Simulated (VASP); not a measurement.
# Work function of Be(0001) from a thin slab with the Fermi level of the bulk crystal

I want the work function of the close-packed face of beryllium, which sets its photoemission threshold and its contact potential against another metal. A slab calculation gives one directly, but the Fermi level in it belongs to a film. Beryllium makes me wary of that level: its bulk density of states is low at the Fermi energy, and the (0001) face carries surface states that cross it. So I carry the bulk Fermi level over to the slab by hand and see whether the two readings agree.

## Why two runs have two zeros

Let $V$ be the electrostatic potential energy of an electron and $\rho$ the total charge density, nuclei included. Poisson's equation and its Fourier components in a periodic cell are

$$\nabla^2 V=\frac{e\rho}{\varepsilon_0},\qquad -G^2V_{\mathbf G}=\frac{e\rho_{\mathbf G}}{\varepsilon_0}.$$

For $\mathbf G\neq0$ this fixes $V_{\mathbf G}$. For $\mathbf G=0$ both sides vanish, because the cell is neutral, and $V_0$ stays free. Each run settles it by convention, and the slab cell, which contains vacuum, ends up with another zero than the bulk cell.

## What remains in the middle of the slab

Here I make the main approximation: the middle of the slab has the charge density of the bulk, which also requires the bulk's atomic spacing. The difference $D=V_s-V_b$ then obeys $\nabla^2D=0$ in that region. With the periodicity of the surface plane, I write $D=\sum_{\mathbf g}D_{\mathbf g}(z)\,e^{i\mathbf g\cdot\mathbf r}$, which gives

$$D_{\mathbf g}''=g^2D_{\mathbf g}\;\Rightarrow\;D_{\mathbf g}\propto e^{\pm gz}\quad(\mathbf g\neq0),\qquad D_0=\delta+bz .$$

The exponentials die away from the edges of the bulk-like region. The term $bz$ is a uniform field, which a metal screens out. Only the constant $\delta$ is left.

To read it, I use the potential at an atomic core, averaged with a fixed weight $w$ that integrates to one:

$$C_s-C_b=\int w\,(V_b+\delta)\,d^3r-\int w\,V_b\,d^3r=\delta .$$

The shape of $w$ drops out as long as both runs use the same one.

The exchange-correlation potential follows the density, so it is also the same in both places. Adding $\delta$ to the bulk Hamiltonian raises every eigenvalue by $\delta$, and the bulk Fermi level on the slab's zero is $E_b'=E_b+\delta$. Taking an electron from that level to rest outside the surface costs

$$\Phi=V_{vac}-(E_b+\delta)=V_{vac}-E_b-C_s+C_b .$$

For a thick slab the direct reading must agree. If $g(E)$ is the bulk density of states per atom, neutrality of the middle demands

$$\int^{E_s}g(E-\delta)\,dE=\int^{E_b}g(E)\,dE\;\Rightarrow\;E_s=E_b+\delta .$$

In a thin film the local density of states is not $g$, and the two levels may part.

## The numbers

All the inputs are computed, with the PBE functional.

| quantity | symbol | value | unit | origin |
| --- | --- | --- | --- | --- |
| Fermi level of the bulk crystal, on that run's own zero | $E_b$ | 7.098 | eV | computed [1] |
| vacuum level above the upper face, on the slab's zero | $V_{vac}$ | 6.246 | eV | computed [1] |
| Fermi level of the slab | $E_s$ | 0.8552 | eV | computed [1] |
| distance between the slab's outer atomic planes | $t$ | 12.66 | Å | computed [1] |
| electrostatic potential at the core of Be in the bulk | $C_{b,Be}$ | −32.7416 | eV | computed [1] |
| the same at the Be atom nearest the middle of the slab | $C_{s,Be}$ | −38.6382 | eV | computed [1] |
| core potential at the outermost atom, Be | $C_{s,out}$ | −38.0607 | eV | computed [1] |
| core potential at the Be atom of the next layer outwards | $C_{s,next}$ | −38.5253 | eV | computed [1] |

[1] Computed: VASP 6.6.1, plane waves and PAW, Kohn-Sham DFT, PBE.

The atoms of the bulk cell are equivalent, so one core reading gives the shift:

$$\delta=C_{s,Be}-C_{b,Be}=-38.6382-(-32.7416)=-5.897\ \text{eV}.$$

The bulk Fermi level on the slab's zero is

$$E_b'=E_b+\delta=7.098-5.897=1.201\ \text{eV},$$

and the work function by the bulk reference is

$$\Phi=V_{vac}-E_b'=6.246-1.201=5.045\ \text{eV}.$$

The slab's own Fermi level gives

$$\Phi_{dir}=V_{vac}-E_s=6.246-0.8552=5.391\ \text{eV}.$$

The vacuum level is common to both, so their disagreement is purely one of Fermi levels:

$$\Delta_q=E_s-E_b'=0.8552-1.201=-0.346\ \text{eV}.$$

Before judging that, I check the main approximation. If the middle were bulk-like, the core potential would no longer change from one layer to the next. Between the middle layer and its outward neighbour I find

$$\Delta C=C_{s,next}-C_{s,Be}=-38.5253-(-38.6382)=0.11\ \text{eV}.$$

The middle has not settled.

| quantity | model | reference value | unit | model less reference |
| --- | --- | --- | --- | --- |
| work function by the bulk reference; reference: the slab's own Fermi level | 5.045 | 5.391 (a) | eV | −0.35 |

(a) Full calculation, as in [1].

## Weighing the difference

The reference here is the same slab read another way, so it has no higher standing than my estimate. Any error of PBE in the surface dipole enters both values alike and cannot show in their difference.

The unsettled middle is the cause I can size. The core potentials in the table fall from the surface to the middle. If it fell further in a thicker slab, measured from the vacuum level, $\Phi$ would rise by the same amount, since $C_s$ enters it with slope $-1$. A further fall as large as the last step would close about a third of the gap. It could be larger, because in a symmetric slab the profile flattens at the middle whether or not it has reached the bulk value. The sign is argued from the trend and is not certain, because the charge ripples that a surface sends into a metal could reverse it.

A fall of just one such step would leave roughly 0.2 eV. The different k meshes matter only at a few hundredths of an eV. The plane-wave cutoffs also differ, 420 eV in the bulk and 320 eV in the slab, so the potential at the core is not resolved equally finely in both; I expect a small effect, but have not tested it. The remainder may come from a larger further fall in the middle or from the film's own level. At a thickness of 12.66 Å the bulk bands are split into a few subbands, and with so few bulk states at the Fermi energy, the subbands and the surface states largely decide where the level sits. How the remainder divides between the two stays open: the level swings with thickness, and one slab cannot show which way it has swung.

The bulk reference therefore gives a PBE work function of about 5.0 eV, uncertain by a few tenths of an eV and more likely too low than too high. Its usual advantage, that it converges at smaller thickness than the direct reading, depends on a settled middle, and this slab is too thin to claim it.

Measured cost of this study's runs, whether or not they are used above (VASP, PBE, Be), all on 4 MPI ranks of AMD EPYC 7R43 (Zen 3), shared host:

| run | atoms | k-mesh | cutoff | wall time |
| --- | --- | --- | --- | --- |
| cell relaxation | 2 | 19×19×11 | 420 eV | 9.6 s |
| relaxation of atoms | 8 | 15×15×1 | 320 eV | 19 s |
| SCF | 8 | 15×15×1 | 320 eV | 11 s |
